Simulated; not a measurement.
# Changing one interface of CoSi2/GaP/CoSi2, part 4 of 7

Aim: how does a layer inserted at one face change the conductance of CoSi2/GaP/CoSi2? Both electrodes are CoSi2 fluorite(111) turned by 180 degrees (type B); the barrier is GaP zinc blende(111) (whole bilayers). In the first transport cell, after relaxation, the nearest pair of electrode and barrier is Si–P at 2.30 Å, along the normal, at the lower face and Si–Ga at 2.51 Å, along the normal, at the upper one. Added layers are forced onto the same net, whatever their own spacing. All share a net of side 3.843 Å, which strains the lower electrode by +1.4 % and the barrier by -1.4 %, against typed lattice constants near PBE's. The first steps treat the bulk electrodes alone.

PBE DFT, plane waves, PAW files (the session's first sound run).

So far, transmission at the Fermi level (a spin, zone mean): step 4 (transmission over a wide range of energy, inserted clean …) 0.0423. Also channels of the lower lead: step 4 1.27.

### Step 5. Conductance, inserted clean, atomic planes in the barrier 6

Level of this step: PBE DFT, plane waves, PAW files; ballistic transmission by layer matching between semi-infinite leads.

The conductance needs T(E) within ten thermal energies of the Fermi level, on steps under 1.5 kT, and a finer mesh (24×24), since the current can rest on few wavevectors.

Contents of input.yaml:

```yaml
crystal:
  lattice:
    - [3.843, 0.0, 0.0]
    - [-1.9215, 3.3281356267, 0.0]
    - [0.0, 0.0, 76.5903105634]
  atoms:
    - { symbol: Co, position: [0.33333333, 0.66666667, 0.091395373] }
    - { symbol: Si, position: [0.0, 0.0, 0.1011214349] }
    - { symbol: Si, position: [0.33333333, 0.66666667, 0.1216755088] }
    - { symbol: Co, position: [0.0, 0.0, 0.1314015707] }
    - { symbol: Si, position: [0.66666667, 0.33333333, 0.1411276326] }
    - { symbol: Si, position: [0.0, 0.0, 0.1616817065] }
    - { symbol: Co, position: [0.66666667, 0.33333333, 0.1714077684] }
    - { symbol: Si, position: [0.33333333, 0.66666667, 0.1811338304] }
    - { symbol: Si, position: [0.66666667, 0.33333333, 0.2016879043] }
    - { symbol: Co, position: [0.33333333, 0.66666667, 0.2114139662] }
    - { symbol: Si, position: [0.0, 0.0, 0.2211400281] }
    - { symbol: Si, position: [0.33333333, 0.66666667, 0.241694102] }
    - { symbol: Co, position: [0.0, 0.0, 0.2514201639] }
    - { symbol: Si, position: [0.66666667, 0.33333333, 0.2611462258] }
    - { symbol: Si, position: [0.0, 0.0, 0.2817002997] }
    - { symbol: Co, position: [0.66666667, 0.33333333, 0.2914263617] }
    - { symbol: Si, position: [0.33333333, 0.66666667, 0.3011524236] }
    - { symbol: Si, position: [0.66666667, 0.33333333, 0.3217064975] }
    - { symbol: Co, position: [0.33333333, 0.66666667, 0.3314325594] }
    - { symbol: Si, position: [0.0, 0.0, 0.3411586213] }
    - { symbol: Si, position: [0.33333333, 0.66666667, 0.3617126952] }
    - { symbol: Co, position: [0.0, 0.0, 0.3714387571] }
    - { symbol: Si, position: [0.66666667, 0.33333333, 0.3811648191] }
    - { symbol: Si, position: [0.0, 0.0, 0.401718893] }
    - { symbol: Co, position: [0.66666667, 0.33333333, 0.4114449549] }
    - { symbol: Si, position: [0.33333333, 0.66666667, 0.4228124975] }
    - { symbol: P, position: [0.33333333, 0.66666667, 0.4528410999] }
    - { symbol: Ga, position: [0.66666667, 0.33333333, 0.4635868273] }
    - { symbol: P, position: [0.66666667, 0.33333333, 0.4946783931] }
    - { symbol: Ga, position: [0.0, 0.0, 0.5053398141] }
    - { symbol: P, position: [0.0, 0.0, 0.5364726698] }
    - { symbol: Ga, position: [0.33333333, 0.66666667, 0.5472189406] }
    - { symbol: Si, position: [0.33333333, 0.66666667, 0.5799771676] }
    - { symbol: Co, position: [0.0, 0.0, 0.5885550451] }
    - { symbol: Si, position: [0.66666667, 0.33333333, 0.598281107] }
    - { symbol: Si, position: [0.0, 0.0, 0.6188351809] }
    - { symbol: Co, position: [0.66666667, 0.33333333, 0.6285612429] }
    - { symbol: Si, position: [0.33333333, 0.66666667, 0.6382873048] }
    - { symbol: Si, position: [0.66666667, 0.33333333, 0.6588413787] }
    - { symbol: Co, position: [0.33333333, 0.66666667, 0.6685674406] }
    - { symbol: Si, position: [0.0, 0.0, 0.6782935025] }
    - { symbol: Si, position: [0.33333333, 0.66666667, 0.6988475764] }
    - { symbol: Co, position: [0.0, 0.0, 0.7085736383] }
    - { symbol: Si, position: [0.66666667, 0.33333333, 0.7182997003] }
    - { symbol: Si, position: [0.0, 0.0, 0.7388537742] }
    - { symbol: Co, position: [0.66666667, 0.33333333, 0.7485798361] }
    - { symbol: Si, position: [0.33333333, 0.66666667, 0.758305898] }
    - { symbol: Si, position: [0.66666667, 0.33333333, 0.7788599719] }
    - { symbol: Co, position: [0.33333333, 0.66666667, 0.7885860338] }
    - { symbol: Si, position: [0.0, 0.0, 0.7983120957] }
    - { symbol: Si, position: [0.33333333, 0.66666667, 0.8188661696] }
    - { symbol: Co, position: [0.0, 0.0, 0.8285922316] }
    - { symbol: Si, position: [0.66666667, 0.33333333, 0.8383182935] }
    - { symbol: Si, position: [0.0, 0.0, 0.8588723674] }
    - { symbol: Co, position: [0.66666667, 0.33333333, 0.8685984293] }
    - { symbol: Si, position: [0.33333333, 0.66666667, 0.8783244912] }
    - { symbol: Si, position: [0.66666667, 0.33333333, 0.8988785651] }
    - { symbol: Co, position: [0.33333333, 0.66666667, 0.908604627] }
kpoints:
  mp_grid: { grid: [8, 8, 1] }
scf:
  occupations: { method: fermi_dirac, width: 0.1 }
  max_iter: 150
hamiltonian:
  xc: pbe
output:
  transmission:
    kmesh: [24, 24]
    e_range: [-0.26, 0.27]
    de: 0.0375
    leads: [[11, 14], [44, 47]]
```

Launch:

```sh
$ dft run input.yaml --threads 8 --pin off --max-ram 24576MiB --backend cpu --events-out ev --progress --plain --runs-dir out
```

Numbers of over 12 decimals in the logs are rounded to 6 here.

The log of the run:

```text
[...]
Crystal: 58 atoms, lattice volume = 979.592 Å³
Basis set: ecut = 420 eV, 19071 PW (Γ)
Bands: 306, of which v1, the nominal top of the filled ones, is band 248 counted from 1 (247 counted from 0)
Symmetry: 6 space group operations
[...]
k-points: 10 of 64 (time reversal used)
[...]
SCF iter   1: F=—  HF=-127525.618740 eV  |F-HF|=—  |Δ(HF+E_count)|=         —  Δρ=9.48e-3  dr2=2.34e1  ethr=1.77e-3  ⟨swp⟩=8.0  Hψ=14541  notcnv=0  defer=137
[...]
SCF iter  12: F=-127525.508193 eV  HF=-127525.508193 eV  |F-HF|=3.84e-8  |Δ(HF+E_count)|=   1.09e-8  Δρ=2.80e-6  dr2=9.64e-8  ethr=2.02e-11  ⟨swp⟩=17.4  Hψ=12437  notcnv=0
SCF 1 converged in 12 iterations: F = -127525.508193 eV  dr2 = 9.64e-8
[...]
transmission: 382 of 3721 steps passed
transmission: 748 of 3721 steps passed
[...]
transmission: 3721 of 3721 steps passed
SCF converged after 12 iterations
Free energy (F): -127525.508193 eV
[...]
Internal energy: -127524.709868 eV  (E = F + TS)
E sigma→0 (E₀):  -127525.109031 eV
Entropy (-TS):   -0.798326 eV (-13.764 meV/atom)
Fermi energy:    8.901293 eV
[...]
--- Band table (eV; the first three rows and the last of 10) ---
  k-point 0: bands = [... 244 lower, 10.3590, 10.3590, 10.3854, 10.5259, 10.5595, 10.7061, 10.7555, 10.7956, ... 54 higher]
  k-point 1: bands = [... 244 lower, 9.8769, 10.0157, 10.0205, 10.1563, 10.2657, 10.3340, 10.3612, 10.4189, ... 54 higher]
  k-point 2: bands = [... 244 lower, 9.0626, 9.2477, 9.3336, 9.4116, 9.5252, 9.6423, 9.6703, 9.7417, ... 54 higher]
  k-point 9: bands = [... 244 lower, 8.3490, 8.3591, 8.4117, 8.4156, 8.4274, 8.4331, 8.4576, 8.4601, ... 54 higher]
--- Transmission ---
  basis      : 109 plane waves across, 61 finite elements along
  points     : 61, standing for a mesh of 24 x 24
  filling    : by the input's occupations and mesh, since the crystals that have channels conduct as metals do. If one of these is a semiconductor, that mesh has misplaced its level
[...]
filled         : 15.4 meV over the level at which it is neutral
    channels       : 1.369792e0 a spin
    conductance    : 8.0425e14 S/m² at 300 K; may be off by some 0.0 % by where its bands' edges are placed, 4.3 % from the k-mesh, 1.1 % from the distance to neutral
    slowest decay  : 0.1109 /Å at (0.4167, 0.0833)
[...]
filled         : 9.9 meV over the level at which it is neutral
    channels       : 1.369792e0 a spin
[...]
slowest decay  : 0.1065 /Å at (0.4167, 0.0833)
  junction   : crystal 0 to crystal 1, 20.79 to 55.80 Å
    transmission   : 4.580833e-2 a spin
    conductance    : 2.7806e13 S/m² at 300 K (2.6418e13 on every other point, 2.7858e13 on every other energy)
    error estimate : 0.2 % from the energy spacing and 0.2 % from band edges of the leads and from resonances (wavevectors taken as independent; lower de), 10.1 % from the k-mesh, 2.9 % from the steps of its leads' Hamiltonians or their offsets (lay more layers), 0.9 % from the distance to neutral
    resistance     : 3.4722e-2 Ω µm² beyond half of each lead's own
```

It took 7 min on 8 threads of Arm Neoverse N1, shared host; peak memory 10 GiB.

Numbers from this step:

```
transmission at the Fermi level (a spin, zone mean) : 0.04581
channels of the lower lead                          : 1.370
channels of the upper lead                          : 1.370
ballistic conductance of the lower lead             : 8.04e14 S/m²
ballistic conductance of the upper lead             : 8.08e14 S/m²
junction conductance                                : 2.78e13 S/m²
error estimates by source, in the log's order       : 0.2, 0.2, 10.1, 2.9, 0.9 %
resistance-area product beyond the leads            : 0.03472 Ω um²
```

One spin. The transmission, zone mean by energy, zero at the Fermi level:

```csv
energy (eV),"transmission, zone mean"
-0.260,0.0579
-0.223,0.0580
-0.185,0.0543
-0.147,0.0539
-0.110,0.0515
-0.072,0.0474
-0.035,0.0463
0.003,0.0458
0.040,0.0452
0.077,0.0435
0.115,0.0431
0.152,0.0432
0.190,0.0449
0.228,0.0451
0.265,0.0412
```

One spin. Open channels, zone mean against energy, zero at the Fermi level:

```csv
energy (eV),lower lead,upper lead
-0.260,1.60,1.62
-0.223,1.55,1.57
-0.185,1.45,1.47
-0.147,1.45,1.45
-0.110,1.42,1.42
-0.072,1.35,1.39
-0.035,1.35,1.35
0.003,1.37,1.37
0.040,1.26,1.26
0.077,1.23,1.23
0.115,1.21,1.21
0.152,1.20,1.20
0.190,1.20,1.20
0.228,1.18,1.17
0.265,1.12,1.12
```

Transmission over k1 and k2. At 0.0025 eV from the Fermi level.

Ten even steps from '_' (0.000) to '@' (0.306):
```
____::::..________..::::________________________
__::::..______________..::::____________________
::::..__....________....__..::::________________
....__..__________________..__....______________
..____..__....__....__....__..____..____________
..________..................________..__________
..__________..##++====++##..__________..________
..________....++==========++....________..______
::..______....================....______..::____
__::__..____..======++**++======..____..__::____
__::....__....++====**%%%%**====++....__....::__
____::____....##====++%%@@%%++====##....____::__
____::....__....++====**%%%%**====++....__....::
______::__..____..======++**++======..____..__::
::____::..______....================....______..
..______..________....++==========++....________
..________..__________..##++====++##..__________
..__________..________..................________
..____________..____..__....__....__....__..____
..______________....__..__________________..__..
::________________::::..__....________....__..::
______________________::::..______________..::::
__________________________::::..________..::::__
______::..........::__________::..........::____
```
Columns: k1 (b1) from -0.5 to 0.458; rows upwards: k2 (b2) from -0.5 to 0.458.

G = 2.8e13 S/m² (1/G = 0.0360 Ω µm²). The largest error estimate is 10 %, from the mesh across the current. In the worse lead the potential repeats within 8.5 meV, which the program lets pass. By hand, Landauer's formula with T at one energy: G = (e²/h) ΣT / A = 3.874e-5 S × 0.0916 / 12.79 Å² = 2.8e13 S/m², with T summed over both spins. The printed value averages T over the Fermi window and is 1.0 times this.

### Step 6. Relaxing the interfaces, 15 atoms, inserted 1 monolayer of Zn at the left face

This step: PBE DFT, plane waves, PAW files.

System of this step: CoSi2/1 monolayer of Zn/GaP/CoSi2. The cell holds 15 atoms: 6 Si, 2 Co, 1 Zn, 3 P and 3 Ga. Its edges and angles: a = 3.843 Å, b = 3.843 Å, c = 35.175 Å, α = 90.0°, β = 90.0°, γ = 120.0°. Vacuum lies along c.

The new interface needs a relaxation of its own, since bond lengths at the faces set the dipole and the overlap. A short slab in vacuum serves: only the barrier and the layers next to it are taken over, and later cells can add or drop layers in the barrier's middle. The dipole correction removes the field that unlike faces would set up across the vacuum.

Contents of input.yaml:

```yaml
crystal:
  lattice:
    - [3.843, 0.0, 0.0]
    - [-1.9215, 3.3281356267, 0.0]
    - [0.0, 0.0, 35.1747770691]
  atoms:
    - { symbol: Si, position: [0.66666667, 0.33333333, 0.2274356987] }
    - { symbol: Si, position: [0.0, 0.0, 0.2709947267] }
    - { symbol: Co, position: [0.66666667, 0.33333333, 0.2927742408] }
    - { symbol: Si, position: [0.33333333, 0.66666667, 0.3145537548] }
    - { symbol: Zn, position: [0.66666667, 0.33333333, 0.3458261634] }
    - { symbol: P, position: [0.66666667, 0.33333333, 0.4123511052] }
    - { symbol: Ga, position: [0.0, 0.0, 0.4351769963] }
    - { symbol: P, position: [0.0, 0.0, 0.5036546695] }
    - { symbol: Ga, position: [0.33333333, 0.66666667, 0.5264805606] }
    - { symbol: P, position: [0.33333333, 0.66666667, 0.5949582338] }
    - { symbol: Ga, position: [0.66666667, 0.33333333, 0.6177841249] }
    - { symbol: Si, position: [0.66666667, 0.33333333, 0.6854462452] }
    - { symbol: Co, position: [0.33333333, 0.66666667, 0.7072257592] }
    - { symbol: Si, position: [0.0, 0.0, 0.7290052733] }
    - { symbol: Si, position: [0.33333333, 0.66666667, 0.7725643013] }
kpoints:
  mp_grid: { grid: [8, 8, 1] }
scf:
  occupations: { method: fermi_dirac, width: 0.1 }
  max_iter: 150
hamiltonian:
  xc: pbe
efield:
  axis: 3
  dipole_correction: true
relax:
  f_tol: 0.04
  max_steps: 60
output:
  forces: true
```

The log of the run:

```text
[...]
Crystal: 15 atoms, lattice volume = 449.886 Å³
Basis set: ecut = 420 eV, 8733 PW (Γ), exchange–correlation on 54×54×480 points (8 copies of the dense FFT grid, shifted against one another)
Bands: 77, of which v1, the nominal top of the filled ones, is band 62 counted from 1 (61 counted from 0)
Symmetry: 6 space group operations
[...]
k-points: 10 of 64 (time reversal used)
[...]
SCF iter   1: F=—  HF=-31001.488066 eV  |F-HF|=—  |Δ(HF+E_count)|=         —  Δρ=7.63e-3  dr2=1.05e1  ethr=1.77e-3  p=-0.043 e·Å  D=-1.71e-2 V/Å  ΔV_dip=0.60 eV  dr2_dipole=1.15e1  V_vac-E_F(+/−)=4.98/4.38 eV  ⟨swp⟩=9.3  Hψ=3974  notcnv=0  defer=13
[...]
SCF iter   8: F=-31001.350287 eV  HF=-31001.350301 eV  |F-HF|=1.39e-5  |Δ(HF+E_count)|=   6.08e-7  Δρ=2.75e-5  dr2=1.06e-5  ethr=3.23e-8  p=0.015 e·Å  D=6.08e-3 V/Å  ΔV_dip=-0.21 eV  dr2_dipole=5.49e-6  V_vac-E_F(+/−)=5.04/5.25 eV  ⟨swp⟩=4.0  Hψ=2524  notcnv=0
SCF 1 converged in 8 iterations: F = -31001.350287 eV  dr2 = 1.06e-5
[...]
relax step   1: F+E_penalty+E_count = -31001.35028733 eV  Δ(F+E_penalty+E_count) = +0.000e0 eV  max|allowed force component| = 1.062e1 eV/Å  Δτ_max = 0.0000 Å  (8 SCF iters, dr2 threshold 4.00e-5 eV, accepted)
[...]
SCF iter   8: F=-31003.057132 eV  HF=-31003.057160 eV  |F-HF|=2.75e-5  |Δ(HF+E_count)|=   1.54e-6  Δρ=3.29e-5  dr2=3.23e-5  ethr=8.06e-8  p=0.017 e·Å  D=6.69e-3 V/Å  ΔV_dip=-0.24 eV  dr2_dipole=1.16e-8  V_vac-E_F(+/−)=4.99/5.23 eV  ⟨swp⟩=3.3  Hψ=2699  notcnv=0
SCF 2 converged in 8 iterations: F = -31003.057132 eV  dr2 = 3.23e-5
[...]
relax step   2: F+E_penalty+E_count = -31003.05713200 eV  Δ(F+E_penalty+E_count) = -1.707e0 eV  max|allowed force component| = 2.959e0 eV/Å  Δτ_max = 0.1906 Å  (8 SCF iters, dr2 threshold 1.00e-4 eV, accepted)
[...]
SCF iter   7: F=-31003.350706 eV  HF=-31003.350706 eV  |F-HF|=5.14e-7  |Δ(HF+E_count)|=   4.65e-5  Δρ=3.85e-5  dr2=1.10e-5  ethr=8.06e-8  p=0.023 e·Å  D=9.29e-3 V/Å  ΔV_dip=-0.33 eV  dr2_dipole=4.21e-7  V_vac-E_F(+/−)=4.91/5.24 eV  ⟨swp⟩=3.2  Hψ=3246  notcnv=0
SCF 3 converged in 7 iterations: F = -31003.350706 eV  dr2 = 1.10e-5
relax step   3: F+E_penalty+E_count = -31003.35070555 eV  Δ(F+E_penalty+E_count) = -2.936e-1 eV  max|allowed force component| = 5.675e-1 eV/Å  Δτ_max = 0.2000 Å  (7 SCF iters, dr2 threshold 1.00e-4 eV, accepted)
[...]
relax step   4: F+E_penalty+E_count = -31003.41296212 eV  Δ(F+E_penalty+E_count) = -6.226e-2 eV  max|allowed force component| = 1.905e-1 eV/Å  Δτ_max = 0.1972 Å  (8 SCF iters, dr2 threshold 2.01e-5 eV, accepted)
[...]
relax step   5: F+E_penalty+E_count = -31003.41997048 eV  Δ(F+E_penalty+E_count) = -7.008e-3 eV  max|allowed force component| = 7.018e-2 eV/Å  Δτ_max = 0.0514 Å  (8 SCF iters, dr2 threshold 2.27e-6 eV, accepted)
SCF iter   1: F=—  HF=-31003.421554 eV  |F-HF|=—  |Δ(HF+E_count)|=         —  Δρ=1.05e-3  dr2=8.97e-3  ethr=7.19e-5  p=0.012 e·Å  D=4.96e-3 V/Å  ΔV_dip=-0.17 eV  dr2_dipole=3.60e-3  V_vac-E_F(+/−)=4.97/5.14 eV  ⟨swp⟩=2.0  Hψ=1432  notcnv=0  defer=29
[...]
SCF iter   8: F=-31003.420962 eV  HF=-31003.420961 eV  |F-HF|=1.27e-7  |Δ(HF+E_count)|=   6.95e-8  Δρ=1.85e-6  dr2=1.23e-8  ethr=8.06e-11  p=0.013 e·Å  D=5.43e-3 V/Å  ΔV_dip=-0.19 eV  dr2_dipole=9.12e-10  V_vac-E_F(+/−)=4.95/5.14 eV  ⟨swp⟩=4.0  Hψ=3202  notcnv=0
SCF 6 converged in 8 iterations: F = -31003.420962 eV  dr2 = 1.23e-8
relax step   6: F+E_penalty+E_count = -31003.42096159 eV  Δ(F+E_penalty+E_count) = -9.911e-4 eV  max|allowed force component| = 6.323e-3 eV/Å  Δτ_max = 0.0149 Å  (8 SCF iters, accepted)
SCF converged after 8 iterations
Free energy (F): -31003.420962 eV
[...]
Internal energy: -31003.235302 eV  (E = F + TS)
E sigma→0 (E₀):  -31003.328132 eV
Entropy (-TS):   -0.185659 eV (-12.377 meV/atom)
Fermi energy:    3.029478 eV
Dipole field:    D = 0.005401 V/Å  (p = 0.013428 e·Å, saw-weighted, corrected)
Work function:   Φ+ = 4.9535 eV   Φ− = 5.1435 eV
[...]
--- Forces (eV/Å), atoms counted from 1 ---
  atom   1  Si    -0.00000000     0.00000000    -0.00252011
  atom   2  Si     0.00000000    -0.00000000    -0.00147886
  atom   3  Co     0.00000000    -0.00000000     0.00297324
  atom   4  Si    -0.00000000     0.00000000     0.00102963
  atom   5  Zn     0.00000000    -0.00000000     0.00307898
  atom   6  P     -0.00000000     0.00000000     0.00070927
  atom   7  Ga     0.00000000    -0.00000000    -0.00408798
  atom   8  P     -0.00000000     0.00000000     0.00222216
  atom   9  Ga     0.00000000    -0.00000000    -0.00189385
  atom  10  P     -0.00000000     0.00000000     0.00371393
  atom  11  Ga     0.00000000    -0.00000000    -0.00632406
  atom  12  Si     0.00000000     0.00000000     0.00348687
  atom  13  Co    -0.00000000     0.00000000     0.00087991
  atom  14  Si    -0.00000000     0.00000000    -0.00039603
  atom  15  Si     0.00000000    -0.00000000    -0.00141653
  max |Σ_I F_I| component: 2.34e-5 eV/Å
--- Relaxed structure (6 steps of the walk, 6 accepted, 0 SCFs on fresh bases) ---
  F+E_penalty+E_count = -31003.42096159 eV   max|allowed force component| = 6.323e-3 eV/Å
  atoms:
    - { symbol: Si, position: [0.666667, 0.333333, 0.219093] }
    - { symbol: Si, position: [-2.192929053124461e-17, -3.45402718605684e-17, 0.257240] }
    - { symbol: Co, position: [0.666667, 0.333333, 0.284238] }
    - { symbol: Si, position: [0.333333, 0.666667, 0.303642] }
    - { symbol: Zn, position: [0.666667, 0.333333, 0.350848] }
    - { symbol: P, position: [0.666667, 0.333333, 0.415889] }
    - { symbol: Ga, position: [-1.5937435410611336e-17, -3.454027186056866e-17, 0.439111] }
    - { symbol: P, position: [-1.618706538440643e-17, -3.454027186056861e-17, 0.506852] }
    - { symbol: Ga, position: [0.333333, 0.666667, 0.529977] }
    - { symbol: P, position: [0.333333, 0.666667, 0.597801] }
    - { symbol: Ga, position: [0.666667, 0.333333, 0.621200] }
    - { symbol: Si, position: [0.666667, 0.333333, 0.692533] }
    - { symbol: Co, position: [0.333333, 0.666667, 0.711225] }
    - { symbol: Si, position: [-1.6064358580253166e-17, -3.4540271860568914e-17, 0.732565] }
    - { symbol: Si, position: [0.333333, 0.666667, 0.774019] }
```

Run time: 42 s. Hardware: 8 threads; peak memory 1.7 GiB; 5.4 min of CPU time.

The steps of the relaxation:

```csv
step,energy less that of the first step (eV),largest force component (eV/Å)
1,0.0000,10.6193
2,-1.7068,2.9589
3,-2.0004,0.5675
4,-2.0627,0.1905
5,-2.0697,0.0702
6,-2.0707,0.0063
```

The run keeps the 6 symmetry operations that it works with, so distortions that break them were not tested.

The atoms that moved most (Å):

```csv
atom,dx,dy,dz,length
Si2,0.000,0.000,-0.484,0.484
Si4,0.000,0.000,-0.384,0.384
Co3,0.000,0.000,-0.300,0.300
Si1,0.000,0.000,-0.293,0.293
Si12,0.000,0.000,0.249,0.249
Zn5,0.000,0.000,0.177,0.177
Co13,0.000,0.000,0.141,0.141
Ga7,0.000,0.000,0.138,0.138
```

Numbers from this step:

| Property | Result |
| --- | --- |
| free energy | -31003.4210 eV |
| Fermi energy | 3.029 eV |
| work function, upper face | 4.954 eV |
| work function, lower face | 5.144 eV |
| dipole moment | 0.01343 e·Å |
| dipole field | 0.005401 V/Å |

The largest force component on a free atom ends at 0.0063 eV/Å. The work functions of the outer faces are 5.14 and 4.95 eV.

(Continued in part 5 of 7.)

[Logs are printed without paths, hosts, clocks, repeated set-up lines and the standing remarks that a program may print on its own settings, such as how far it seeks lower states.]

[Hosts, paths, dates, database ids (printed as entryN), source tags and the programs' standing remarks are cut or masked in the printed files.]
